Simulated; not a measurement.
# Pt/1 ML Fe on Pt(111), fcc site, 2 substrate layers: which magnetic order is lowest, part 2 of 2

Does Pt/1 ML Fe on Pt(111), fcc site, 2 substrate layers prefer parallel or opposed moments?

Plane-wave spin-polarised DFT; first run at PBE; each input names its own settings.

So far: Set-up; A first, coarse relaxation; Relaxing the structure.

## Step 4: Order 1, typed as ferro +

Level of this step: PBE; plane-wave spin-polarised DFT, collinear, PAW, self-consistent single point; PAW set soft_1.

The first start has every moment pointing the same way.

Input file input.yaml:

```yaml
crystal:
  lattice:
    - [2.77313106, 2.9e-07, 0.0]
    - [-1.38656578, 2.4016018, 0.0]
    - [0.0, 0.0, 20.478936]
  atoms:
    - { symbol: Pt, position: [0.0, 0.0, 0.3375741] }
    - { symbol: Pt, position: [0.66666667, 0.33333333, 0.45500201] }
    - { symbol: Fe, position: [0.33333333, 0.66666667, 0.55644889], spin: 2.8 }
    - { symbol: Pt, position: [0.0, 0.0, 0.658637] }
magnetization:
  spin_polarized: true
kpoints:
  mp_grid: { grid: [18, 18, 1] }
hamiltonian:
  xc: pbe
  pseudopotentials: { kind: paw, paw: { folder: soft_1 } }
scf:
  occupations: { method: fermi_dirac, width: 0.05 }
  lower_state_search: "off"
checkpoint:
  write: ground.run
  compress: false
  write_wavefunctions: false
  write_every: 100000
```

Started as:

```sh
$ dft run input.yaml --threads 4 --pin off --max-ram 8192MiB --backend cpu --events-out ev --progress --plain --runs-dir out
```

Numbers of over 12 decimals in the logs are rounded to 6 here.

What it wrote:

```text
[...]
Crystal: 4 atoms, lattice volume = 136.389 Å³
Basis set: ecut = 420 eV, 2685 PW (Γ)
Bands: 44, of which v1, the nominal top of the filled ones, is band 35 counted from 1 (34 counted from 0)
Symmetry: 6 space group operations
[...]
k-points: 37 of 324 (time reversal used)
[...]
Starting moments: Σ|m| = 2.8 μB on 1 of 4 sites
[...]
SCF iter   1: F=—  HF=-42059.817804 eV  |F-HF|=—  |Δ(HF+E_count)|=         —  Δρ=1.68e-1 (↑5.66e-2 ↓1.68e-1)  dr2=2.21e2  dr2_m=5.74e0  M=0.857 μB ∫|m|=1.042 μB  β_m=0.30  ethr=3.10e-3  ⟨swp⟩=9.6  Hψ=14823  notcnv=0  defer=4
[...]
SCF iter  22: F=-42054.171571 eV  HF=-42054.171571 eV  |F-HF|=1.80e-9  |Δ(HF+E_count)|=   7.25e-9  Δρ=6.90e-7 (↑2.36e-7 ↓6.90e-7)  dr2=2.01e-9  dr2_m=1.21e-10  M=3.808 μB ∫|m|=3.972 μB  ethr=1.13e-11  ⟨swp⟩=2.1  Hψ=6187  notcnv=0
SCF 1 converged in 22 iterations: F = -42054.171571 eV  dr2 = 2.01e-9
[...]
SCF converged after 22 iterations
an eigenvalue changed by more than its tolerance at an iteration that met the thresholds in force, so the SCF went on 2 times, its first undamped step at iteration 17: the last check found none over its tolerance
Magnetization: 3.8078 μB (36.9039 up, 33.0961 down)
Absolute magnetization: 3.9735 μB (∫|ρ↑−ρ↓|, with the PAW one-centre terms)
[...]
Per-site moments (μB) at R_I (Å): [(0.037319, 1.143917), (0.348649, 1.081940), (3.075644, 1.081940), (0.323301, 1.086906)]
Free energy (F): -42054.171571 eV
[...]
Internal energy: -42054.138649 eV  (E = F + TS)
E sigma→0 (E₀):  -42054.155110 eV
Entropy (-TS):   -0.032923 eV (-8.231 meV/atom)
Fermi energy:    6.144973 eV
[...]
```

Run time: 20 s. Hardware: 4 threads of Arm Neoverse V2, shared host; peak memory 0.59 GiB; 77 s of CPU time.

Reading the cycles: dr2 is the Hartree energy of the density residual (eV), the measure of convergence; HF is the Harris–Foulkes estimate of the energy, which meets the free energy F at convergence.

Site moment by atom:

```csv
atom,site moment (μB)
Pt1,0.04
Pt2,0.35
Fe3,3.08
Pt4,0.32
```

The run ends ferromagnetic, with moments up to 3.08 μB.

## Step 5: Order 2, typed as antiferro q=(0,1/2,0) +−

Wavevectors q are in fractions of the reciprocal vectors of the first cell as typed.

Opposed moments come next; the k mesh has the same density, so that energies compare.

This order needs a doubled cell of 8 atoms.

input.yaml, the sections that differ from step 4:

```yaml
crystal:
  lattice:
    - [2.77313106, 2.9e-07, 0.0]
    - [-2.77313156, 4.8032036, 0.0]
    - [0.0, 0.0, 20.478936]
  atoms:
    - { symbol: Pt, position: [0.0, 0.0, 0.3375741] }
    - { symbol: Pt, position: [0.0, 0.5, 0.3375741] }
    - { symbol: Pt, position: [0.66666667, 0.166666665, 0.45500201] }
    - { symbol: Pt, position: [0.66666667, 0.666666665, 0.45500201] }
    - { symbol: Fe, position: [0.33333333, 0.333333335, 0.55644889], spin: 2.8 }
    - { symbol: Fe, position: [0.33333333, 0.833333335, 0.55644889], spin: -2.8 }
    - { symbol: Pt, position: [0.0, 0.0, 0.658637] }
    - { symbol: Pt, position: [0.0, 0.5, 0.658637] }
kpoints:
  mp_grid: { grid: [18, 9, 1] }
output:
  write_density: true
  write_potential: true
  elf: true
  volumetric_format: npy
# magnetization, hamiltonian, scf, checkpoint: as in step 4
```

What it wrote:

```text
[...]
Crystal: 8 atoms, lattice volume = 272.778 Å³
Basis set: ecut = 420 eV, 5349 PW (Γ)
Bands: 88, of which v1, the nominal top of the filled ones, is band 70 counted from 1 (69 counted from 0)
Symmetry: 2 space group operations
[...]
k-points: 50 of 162 (time reversal used)
[...]
Starting moments: Σ|m| = 5.6 μB on 2 of 8 sites
Starting magnetic order: antiferromagnet; a translation exchanges its spin sublattices: spin-degenerate at every k-point
[...]
SCF iter   1: F=—  HF=-84119.743255 eV  |F-HF|=—  |Δ(HF+E_count)|=         —  Δρ=1.25e-1 (↑1.25e-1 ↓1.25e-1)  dr2=4.48e2  dr2_m=1.12e1  M=0.000 μB ∫|m|=1.879 μB  β_m=0.30  ethr=3.10e-3  ⟨swp⟩=7.6  Hψ=18677  notcnv=0  defer=67
[...]
SCF iter  16: F=-84108.056983 eV  HF=-84108.056983 eV  |F-HF|=2.70e-8  |Δ(HF+E_count)|=   1.28e-6  Δρ=3.26e-6 (↑3.26e-6 ↓3.25e-6)  dr2=4.97e-8  dr2_m=1.46e-8  M=0.000 μB ∫|m|=6.839 μB  ethr=7.14e-11  ⟨swp⟩=3.3  Hψ=11988  notcnv=0
SCF 1 converged in 16 iterations: F = -84108.056983 eV  dr2 = 4.97e-8
[...]
WARN: The output density's exchange-correlation potential varies sharply where the density is thin. Do not read a vacuum level from v_tot or v_xc, or from such a field of the output density. On a cell that repeats whose density bears no net charge and no dipole along the vacuum's axis use v_es (v_loc + v_h of the components); under efield.dipole_correction with no amplitude use v_es + v_field, which holds any externa [...]
SCF converged after 16 iterations
Magnetization: 0.0000 μB (70.0000 up, 70.0000 down)
Absolute magnetization: 6.8580 μB (∫|ρ↑−ρ↓|, with the PAW one-centre terms)
[...]
Per-site moments (μB) at R_I (Å): [(-0.025735, 1.143917), (0.025735, 1.143917), (0.085650, 1.081940), (-0.085650, 1.081940), (3.018973, 1.081940), (-3.018973, 1.081940), (-0.080483, 1.086906), (0.080483, 1.086906)]
Free energy (F): -84108.056983 eV
[...]
Internal energy: -84107.993090 eV  (E = F + TS)
E sigma→0 (E₀):  -84108.025036 eV
Entropy (-TS):   -0.063893 eV (-7.987 meV/atom)
Fermi energy:    6.183776 eV
[...]
--- Band table (eV; the first three rows and the last of 100) ---
  k-point 0 ↑: bands = [... 66 lower, 5.7836, 5.9269, 5.9615, 6.2307, 6.3581, 6.5384, 6.6322, 6.8194, ... 14 higher]
  k-point 1 ↑: bands = [... 66 lower, 5.6012, 5.8341, 5.9518, 6.2259, 6.2572, 6.3907, 6.4378, 6.6069, ... 14 higher]
  k-point 2 ↑: bands = [... 66 lower, 5.4283, 5.5647, 5.6234, 5.8646, 5.9533, 6.0175, 6.1762, 6.4205, ... 14 higher]
  k-point 49 ↓: bands = [... 66 lower, 5.6975, 6.1788, 6.2815, 6.7816, 6.8165, 7.2402, 7.7809, 8.2173, ... 14 higher]
```

Elapsed: 52 s, on 4 threads; peak memory 2.3 GiB; 3.5 min of CPU time.

Site moment by atom:

| atom | site moment (μB) |
| --- | --- |
| Pt1 | -0.03 |
| Pt2 | 0.03 |
| Pt3 | 0.09 |
| Pt4 | -0.09 |
| Fe5 | 3.02 |
| Fe6 | -3.02 |
| Pt7 | -0.08 |
| Pt8 | 0.08 |

The run ends antiferromagnetic, with moments up to 3.02 μB, 35.8 meV an atom above the first run in free energy.

## Step 6: Ranking

Lowest of the starts tried; no proof of the ground state. Ranking, by row:

```
             typed order        final state  order kept  energy over the lowest (meV an atom)  energy (meV a magnetic atom)  largest moment (μB)  net moment (μB a cell)  atoms
                 ferro +      ferromagnetic         yes                                     0                             0                3.076                   3.808      4
antiferro q=(0,1/2,0) +-  antiferromagnetic         yes                                 35.77                         143.1                3.019                       0      8
```

## Step 7: What came out

* lowest state found: ferromagnetic (typed ferro +)
* largest site moment in that state: 3.08 μB
* net moment a cell in that state: 3.81 μB
* next state: antiferromagnetic, 143 meV a magnetic atom higher

**Reading.** Of the runs that finished, the ferromagnetic state from the start «ferro +» lies lowest, with moments up to 3.08 μB, 143 meV a magnetic atom below the next, an antiferromagnetic state. The moments on Fe change by no more than 2 % between the orders, so they keep their size.

Caveats: Only free energies at a smearing of 0.05 eV are compared; with states at the Fermi level the differences shift at zero width. Only 2 distinct collinear end states were compared; further patterns, canted and longer-period orders are not in the ranking. The self-consistent state leaves out spin–orbit coupling, though moments sit on 4d or 5d atoms. The program's own search for lower states was off in the run that this rests on.

[Logs and program files are shortened in this print: banners, set-up blocks, solver, clock and traceback lines can be left out without a mark of their own.]

[Logs are printed without paths, hosts, clocks, repeated set-up lines and the standing remarks that a program may print on its own settings, such as how far it seeks lower states.]

[Hosts, paths, dates, database ids (printed as entryN), source tags and the programs' standing remarks are cut or masked in the printed files.]

[Where a cell is said to come from a database of computed structures, the database is the Materials Project.]
